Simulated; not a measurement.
# Amorphous P2O5: valence band and core levels, part 2 of 7

Aim: make a small model of amorphous P2O5 and see how disorder spreads its core levels and valence spectrum.

DFT, PBEsol, plane-wave PAW, scalar-relativistic; PAW set soft_1.

So far: Set-up; Relaxation.

### Step 3. Dynamics at 2200 K

A short run with the thermostat set to 2200 K, starting from rest and too brief to equilibrate, lets the random network rearrange; the cutoff and mesh are cut down, since only a plausible structure is wanted. It starts from the last accepted geometry of the run before, which hadn't met its force target.

input.yaml reads:

```yaml
crystal:
  lattice:
    - [8.503513305, 0.0, 0.0]
    - [0.0, 8.503513305, 0.0]
    - [0.0, 0.0, 8.503513305]
  atoms:
    - { symbol: P, position: [0.47188743, 0.32206723, 0.30800187] }
    - { symbol: P, position: [0.40644683, 1.03711592, 0.75905438] }
    - { symbol: P, position: [0.60340107, 0.26498565, 0.63162493] }
    - { symbol: P, position: [0.1028362, 0.0901505, 0.83261421] }
    - { symbol: P, position: [0.77496592, 0.18739654, 0.16722476] }
    - { symbol: P, position: [0.12124647, 0.10712948, 0.48191258] }
    - { symbol: P, position: [0.62640873, 0.61492971, 0.20956938] }
    - { symbol: P, position: [0.89285637, 0.4680496, 0.51202942] }
    - { symbol: P, position: [0.98146845, 0.3381273, 0.83591273] }
    - { symbol: P, position: [0.43368427, 0.30044382, 0.83767623] }
    - { symbol: P, position: [0.73022018, 0.87496035, 1.02548449] }
    - { symbol: P, position: [0.66948175, 0.64108373, 0.56018881] }
    - { symbol: O, position: [0.27861355, 0.3596811, 0.78112549] }
    - { symbol: O, position: [0.84519289, 0.71581354, 0.61908141] }
    - { symbol: O, position: [0.95041881, 0.65454875, 0.49542346] }
    - { symbol: O, position: [0.54406571, 0.07748703, 0.6235632] }
    - { symbol: O, position: [0.4221294, 0.88018314, 0.8301357] }
    - { symbol: O, position: [0.87419373, 0.83596188, 0.1166071] }
    - { symbol: O, position: [0.48795996, 0.34578272, 0.49707572] }
    - { symbol: O, position: [0.23991589, 0.90346387, 0.20119496] }
    - { symbol: O, position: [0.14513789, 0.59046853, 0.91209806] }
    - { symbol: O, position: [0.2500537, 0.95788196, 0.53148068] }
    - { symbol: O, position: [0.19402157, 0.18195362, 0.11576227] }
    - { symbol: O, position: [0.10490241, 0.61010606, 0.19808189] }
    - { symbol: O, position: [1.01221703, 0.51021347, 0.93358483] }
    - { symbol: O, position: [0.47856737, 0.51639268, 0.26269566] }
    - { symbol: O, position: [0.97454366, 0.98044899, 0.78618763] }
    - { symbol: O, position: [0.99813121, 0.4016788, 0.65422159] }
    - { symbol: O, position: [0.57281759, 0.77035194, 0.13809116] }
    - { symbol: O, position: [-0.02282657, 0.39140457, 0.35582081] }
    - { symbol: O, position: [0.81588171, 0.30149821, 0.88301914] }
    - { symbol: O, position: [0.75723983, 0.52687787, 1.13805725] }
    - { symbol: O, position: [0.58684156, 0.59343918, 0.7062582] }
    - { symbol: O, position: [0.97252838, 0.04827393, 0.4123224] }
    - { symbol: O, position: [0.13142438, 0.43548871, 0.3261566] }
    - { symbol: O, position: [0.29766602, 0.02798667, 0.23797458] }
    - { symbol: O, position: [0.2080854, 0.6322622, 0.10559424] }
    - { symbol: O, position: [0.66466081, 0.28198992, 0.28675865] }
    - { symbol: O, position: [0.10087795, 0.08071417, 0.04024419] }
    - { symbol: O, position: [0.22870911, 0.80651159, 0.50081453] }
    - { symbol: O, position: [0.66330148, 0.05025358, 0.12299093] }
    - { symbol: O, position: [0.50258603, 0.3247994, -0.00429822] }
kpoints:
  mp_grid: { grid: [1, 1, 1] }
scf:
  occupations: { method: fermi_dirac, width: 0.1 }
  n_extra_bands: 27
hamiltonian:
  xc: pbesol
  pseudopotentials: { kind: paw, paw: { folder: soft_1 }, xc_functional: pbe }
output:
  forces: true
basis:
  ecutwfc: 320
md:
  timestep: 1.5
  n_steps: 495
  ensemble: nvt_langevin
  temperature: 2200
  seed: 2
```

Run with:

```console
$ dft run input.yaml --threads 8 --pin off --max-ram 23552MiB --backend cpu --events-out ev --progress --plain --runs-dir out
```

Numbers of over 12 decimals in the logs are rounded to 6 here.

Log:

```text
Warning: md: disabling space-group detection — thermal motion breaks the input geometry's symmetry, so no spatial operation reduces the k-mesh or symmetrises the density; time reversal is kept, so that k and −k are solved as one point where they differ and the mesh holds both, and exact exchange and, on two spinor components, a DFT+U term hold to it where the run has them: on two components no moment then forms, and  [...]
[...]
Crystal: 42 atoms, lattice volume = 614.887 Å³
Basis set: ecut = 320 eV, 8025 PW (Γ), exchange–correlation on 100×100×100 points (8 copies of the dense FFT grid, shifted against one another)
Bands: 147, of which v1, the nominal top of the filled ones, is band 120 counted from 1 (119 counted from 0)
Symmetry: 1 space group operations
k-points: 1
[...]
SCF iter   1: F=—  HF=-25685.166279 eV  |F-HF|=—  |Δ(HF+E_count)|=         —  Δρ=1.27e-1  dr2=1.80e2  ethr=3.10e-3  ⟨swp⟩=9.0  Hψ=844  notcnv=0  defer=2
[...]
SCF iter  30: F=-25658.634531 eV  HF=-25658.634531 eV  |F-HF|=2.16e-8  |Δ(HF+E_count)|=  3.35e-10  Δρ=2.25e-6  dr2=2.99e-8  ethr=1.75e-11  ⟨swp⟩=4.0  Hψ=444  notcnv=0
SCF 1 converged in 30 iterations: F = -25658.634531 eV  dr2 = 2.99e-8
[...]
md step     0: t =     0.00 fs  T =     0.0 K  F+E_penalty+E_count = -25658.63453141 eV  E_kin = 0.000000 eV  (30 SCF iters)
[...]
SCF iter  14: F=-25658.632925 eV  HF=-25658.632925 eV  |F-HF|=2.56e-8  |Δ(HF+E_count)|=   4.50e-9  Δρ=2.51e-6  dr2=3.89e-8  ethr=1.75e-11  ⟨swp⟩=4.0  Hψ=446  notcnv=0
SCF 2 converged in 14 iterations: F = -25658.632925 eV  dr2 = 3.89e-8
md step     1: t =     1.50 fs  T =    76.1 K  F+E_penalty+E_count = -25658.63292528 eV  E_kin = 0.413018 eV  (14 SCF iters)
[...]
SCF iter  17: F=-25658.611785 eV  HF=-25658.611785 eV  |F-HF|=1.53e-8  |Δ(HF+E_count)|=   2.58e-9  Δρ=2.17e-6  dr2=2.72e-8  ethr=1.75e-11  ⟨swp⟩=4.0  Hψ=439  notcnv=0
SCF 3 converged in 17 iterations: F = -25658.611785 eV  dr2 = 2.72e-8
md step     2: t =     3.00 fs  T =   154.6 K  F+E_penalty+E_count = -25658.61178498 eV  E_kin = 0.839168 eV  (17 SCF iters)
[... from here on, the SCF cycles and remarks between the steps are left out ...]
md step     3: t =     4.50 fs  T =   223.8 K  F+E_penalty+E_count = -25658.55275619 eV  E_kin = 1.214807 eV  (17 SCF iters)
md step     4: t =     6.00 fs  T =   249.1 K  F+E_penalty+E_count = -25658.45976446 eV  E_kin = 1.352572 eV  (17 SCF iters)
md step     5: t =     7.50 fs  T =   274.1 K  F+E_penalty+E_count = -25658.35059751 eV  E_kin = 1.488060 eV  (15 SCF iters)
md step     6: t =     9.00 fs  T =   299.3 K  F+E_penalty+E_count = -25658.23053832 eV  E_kin = 1.624923 eV  (15 SCF iters)
md step     7: t =    10.50 fs  T =   320.1 K  F+E_penalty+E_count = -25658.08753869 eV  E_kin = 1.738018 eV  (13 SCF iters)
md step     8: t =    12.00 fs  T =   380.2 K  F+E_penalty+E_count = -25657.93619119 eV  E_kin = 2.064149 eV  (14 SCF iters)
md step     9: t =    13.50 fs  T =   459.1 K  F+E_penalty+E_count = -25657.79998771 eV  E_kin = 2.492366 eV  (16 SCF iters)
md step    10: t =    15.00 fs  T =   531.4 K  F+E_penalty+E_count = -25657.68650079 eV  E_kin = 2.885109 eV  (17 SCF iters)
md step    11: t =    16.50 fs  T =   547.5 K  F+E_penalty+E_count = -25657.57589611 eV  E_kin = 2.972362 eV  (14 SCF iters)
md step    12: t =    18.00 fs  T =   588.7 K  F+E_penalty+E_count = -25657.44717969 eV  E_kin = 3.195833 eV  (15 SCF iters)
md step    13: t =    19.50 fs  T =   648.0 K  F+E_penalty+E_count = -25657.28144903 eV  E_kin = 3.517843 eV  (15 SCF iters)
md step    14: t =    21.00 fs  T =   622.3 K  F+E_penalty+E_count = -25657.12746330 eV  E_kin = 3.378241 eV  (16 SCF iters)
md step    15: t =    22.50 fs  T =   658.6 K  F+E_penalty+E_count = -25657.00387027 eV  E_kin = 3.575586 eV  (14 SCF iters)
md step    16: t =    24.00 fs  T =   803.0 K  F+E_penalty+E_count = -25656.87823405 eV  E_kin = 4.359320 eV  (13 SCF iters)
md step    17: t =    25.50 fs  T =   802.5 K  F+E_penalty+E_count = -25656.74444958 eV  E_kin = 4.356737 eV  (13 SCF iters)
md step    18: t =    27.00 fs  T =   767.0 K  F+E_penalty+E_count = -25656.63118387 eV  E_kin = 4.163722 eV  (15 SCF iters)
md step    19: t =    28.50 fs  T =   775.2 K  F+E_penalty+E_count = -25656.55121593 eV  E_kin = 4.208543 eV  (11 SCF iters)
md step    20: t =    30.00 fs  T =   824.0 K  F+E_penalty+E_count = -25656.48203505 eV  E_kin = 4.473509 eV  (19 SCF iters)
md step    21: t =    31.50 fs  T =   828.2 K  F+E_penalty+E_count = -25656.36613794 eV  E_kin = 4.496235 eV  (15 SCF iters)
md step    22: t =    33.00 fs  T =   886.7 K  F+E_penalty+E_count = -25656.20598398 eV  E_kin = 4.813975 eV  (18 SCF iters)
md step    23: t =    34.50 fs  T =   884.1 K  F+E_penalty+E_count = -25656.00252287 eV  E_kin = 4.799753 eV  (15 SCF iters)
md step    24: t =    36.00 fs  T =   917.8 K  F+E_penalty+E_count = -25655.82715932 eV  E_kin = 4.982491 eV  (14 SCF iters)
md step    25: t =    37.50 fs  T =   912.5 K  F+E_penalty+E_count = -25655.73774320 eV  E_kin = 4.954014 eV  (16 SCF iters)
md step    26: t =    39.00 fs  T =   993.1 K  F+E_penalty+E_count = -25655.67511375 eV  E_kin = 5.391594 eV  (14 SCF iters)
md step    27: t =    40.50 fs  T =   949.5 K  F+E_penalty+E_count = -25655.51932023 eV  E_kin = 5.154849 eV  (17 SCF iters)
md step    28: t =    42.00 fs  T =   924.5 K  F+E_penalty+E_count = -25655.23370468 eV  E_kin = 5.019273 eV  (15 SCF iters)
md step    29: t =    43.50 fs  T =   876.3 K  F+E_penalty+E_count = -25654.91271594 eV  E_kin = 4.757579 eV  (14 SCF iters)
md step    30: t =    45.00 fs  T =   922.7 K  F+E_penalty+E_count = -25654.65617815 eV  E_kin = 5.009061 eV  (18 SCF iters)
md step    31: t =    46.50 fs  T =   918.6 K  F+E_penalty+E_count = -25654.57544463 eV  E_kin = 4.986821 eV  (14 SCF iters)
md step    32: t =    48.00 fs  T =  1053.4 K  F+E_penalty+E_count = -25654.72863562 eV  E_kin = 5.718736 eV  (13 SCF iters)
md step    33: t =    49.50 fs  T =  1192.3 K  F+E_penalty+E_count = -25654.95833808 eV  E_kin = 6.472640 eV  (12 SCF iters)
md step    34: t =    51.00 fs  T =  1277.3 K  F+E_penalty+E_count = -25655.05183751 eV  E_kin = 6.934348 eV  (13 SCF iters)
md step    35: t =    52.50 fs  T =  1222.8 K  F+E_penalty+E_count = -25654.95897531 eV  E_kin = 6.638726 eV  (13 SCF iters)
md step    36: t =    54.00 fs  T =  1252.3 K  F+E_penalty+E_count = -25654.66868733 eV  E_kin = 6.798496 eV  (11 SCF iters)
md step    37: t =    55.50 fs  T =  1111.5 K  F+E_penalty+E_count = -25654.21298813 eV  E_kin = 6.034353 eV  (13 SCF iters)
md step    38: t =    57.00 fs  T =  1061.6 K  F+E_penalty+E_count = -25653.70283522 eV  E_kin = 5.763556 eV  (13 SCF iters)
md step    39: t =    58.50 fs  T =  1027.6 K  F+E_penalty+E_count = -25653.31434470 eV  E_kin = 5.579014 eV  (13 SCF iters)
md step    40: t =    60.00 fs  T =  1035.2 K  F+E_penalty+E_count = -25653.13039718 eV  E_kin = 5.619848 eV  (17 SCF iters)
SCF iter   1: F=—  HF=-25653.132382 eV  |F-HF|=—  |Δ(HF+E_count)|=         —  Δρ=1.80e-3  dr2=2.34e-2  ethr=3.89e-5  ⟨swp⟩=6.0  Hψ=374  notcnv=0  defer=12
[...]
SCF iter  15: F=-25653.129370 eV  HF=-25653.129370 eV  |F-HF|=1.52e-8  |Δ(HF+E_count)|=  9.24e-10  Δρ=2.25e-6  dr2=2.50e-8  ethr=1.75e-11  ⟨swp⟩=4.0  Hψ=471  notcnv=0
SCF 42 converged in 15 iterations: F = -25653.129370 eV  dr2 = 2.50e-8
md step    41: t =    61.50 fs  T =  1175.0 K  F+E_penalty+E_count = -25653.12936972 eV  E_kin = 6.379093 eV  (15 SCF iters)
SCF iter   1: F=—  HF=-25653.176976 eV  |F-HF|=—  |Δ(HF+E_count)|=         —  Δρ=1.29e-3  dr2=1.06e-2  ethr=9.75e-5  ⟨swp⟩=6.0  Hψ=369  notcnv=0  defer=12
[...]
SCF iter  10: F=—  HF=-25653.175052 eV  |F-HF|=—  |Δ(HF+E_count)|=   2.03e-7  Δρ=1.10e-5  dr2=5.89e-7  ethr=5.75e-1
```

Wall time 13 min (8 threads of Arm Neoverse V1, shared host); peak memory 0.51 GiB; 88 min of CPU time.

Rows from the run:

| time (fs) | T (K) | potential (meV/atom) |
| --- | --- | --- |
| 0.0 | 0 | 0.0 |
| 49.5 | 1192 | 87.5 |
| 99.0 | 1852 | 130.5 |
| 148.5 | 1307 | 207.8 |
| 198.0 | 2064 | 199.0 |
| 247.5 | 2328 | 139.5 |
| 297.0 | 2652 | 30.9 |
| 346.5 | 2512 | 56.5 |
| 396.0 | 2052 | 51.9 |
| 445.5 | 2701 | -21.3 |
| 495.0 | 2948 | -67.2 |
| 544.5 | 2898 | -97.3 |
| 594.0 | 2399 | -109.7 |
| 643.5 | 2353 | -139.7 |
| 693.0 | 2546 | -197.8 |
| 742.5 | 2233 | -210.0 |

Mean square displacement at the end: P 2.6 Å², O 3.7 Å².

From the last frames. Table of pair distribution g(r) by r; read off at these points:

| r (Å) | O–O | O–P | P–P |
| --- | --- | --- | --- |
| 0.04 | 0 | 0 | 0 |
| 0.19 | 0 | 0 | 0 |
| 0.33 | 0 | 0 | 0 |
| 0.48 | 0 | 0 | 0 |
| 0.71 | 0 | 0 | 0 |
| 0.86 | 0 | 0 | 0 |
| 1.00 | 0 | 0 | 0 |
| 1.15 | 0.549 | 0 | 0 |
| 1.23 | 1.70 | 0 | 0 |
| 1.30 | 0.646 | 0 | 0 |
| 1.45 | 0 | 4.66 | 0 |
| 1.60 | 0.285 | 5.62 | 0 |
| 1.75 | 0.0597 | 1.57 | 0 |
| 1.97 | 0.141 | 0.235 | 0 |
| 2.12 | 0.122 | 0.660 | 0 |
| 2.27 | 0.851 | 0.266 | 0 |
| 2.42 | 1.87 | 0 | 1.76 |
| 2.57 | 2.22 | 0.485 | 0 |
| 2.72 | 1.76 | 0.526 | 0 |
| 2.86 | 1.25 | 0.501 | 2.09 |
| 3.09 | 1.02 | 0.886 | 1.08 |
| 3.24 | 0.436 | 0.828 | 1.42 |
| 3.39 | 0.510 | 0.877 | 1.39 |
| 3.53 | 1.51 | 1.57 | 0.366 |
| 3.68 | 0.916 | 1.16 | 0.757 |
| 3.83 | 1.03 | 1.48 | 0 |
| 3.98 | 0.807 | 1.02 | 0.937 |
| 4.20 | 0.982 | 1.59 | 0.258 |
| 4.35 | 0.820 | 1.35 | 0.301 |
| 4.50 | 0.865 | 0.654 | 0.282 |
| 4.65 | 1.14 | 0.517 | 1.06 |
| 4.72 | 1.38 | 0.634 | 1.38 |
| 4.80 | 1.11 | 0.803 | 0.744 |
| 4.95 | 1.20 | 0.979 | 0.699 |
| 5.10 | 0.851 | 0.958 | 0.615 |
| 5.25 | 1.04 | 0.987 | 1.70 |
| 5.47 | 0.996 | 0.916 | 1.53 |
| 5.62 | 1.22 | 0.854 | 0.760 |
| 5.77 | 0.890 | 1.07 | 0.446 |
| 5.92 | 0.794 | 1.13 | 0.718 |

Beyond half the shortest lattice vector, 4.3 Å, g(r) counts periodic images.

Numbers from this step:

* free energy: -25667.4526 eV
* energy at zero smearing: -25667.2884 eV
* smearing term TS: 0.3284 eV
* Fermi energy: 3.475 eV
* gap by band count: 0.1643 eV
* symmetry operations: 1

[end of part 2 of 7]

[Logs are printed without paths, hosts, clocks, repeated set-up lines and the standing remarks that a program may print on its own settings, such as how far it seeks lower states.]

[Hosts, paths, dates, database ids (printed as entryN), source tags and the programs' standing remarks are cut or masked in the printed files.]

[Maps of the electrostatic potential energy from the program leave out the sawtooth potential of an applied field or a dipole correction, so their vacuum need not be flat; work functions include it.]
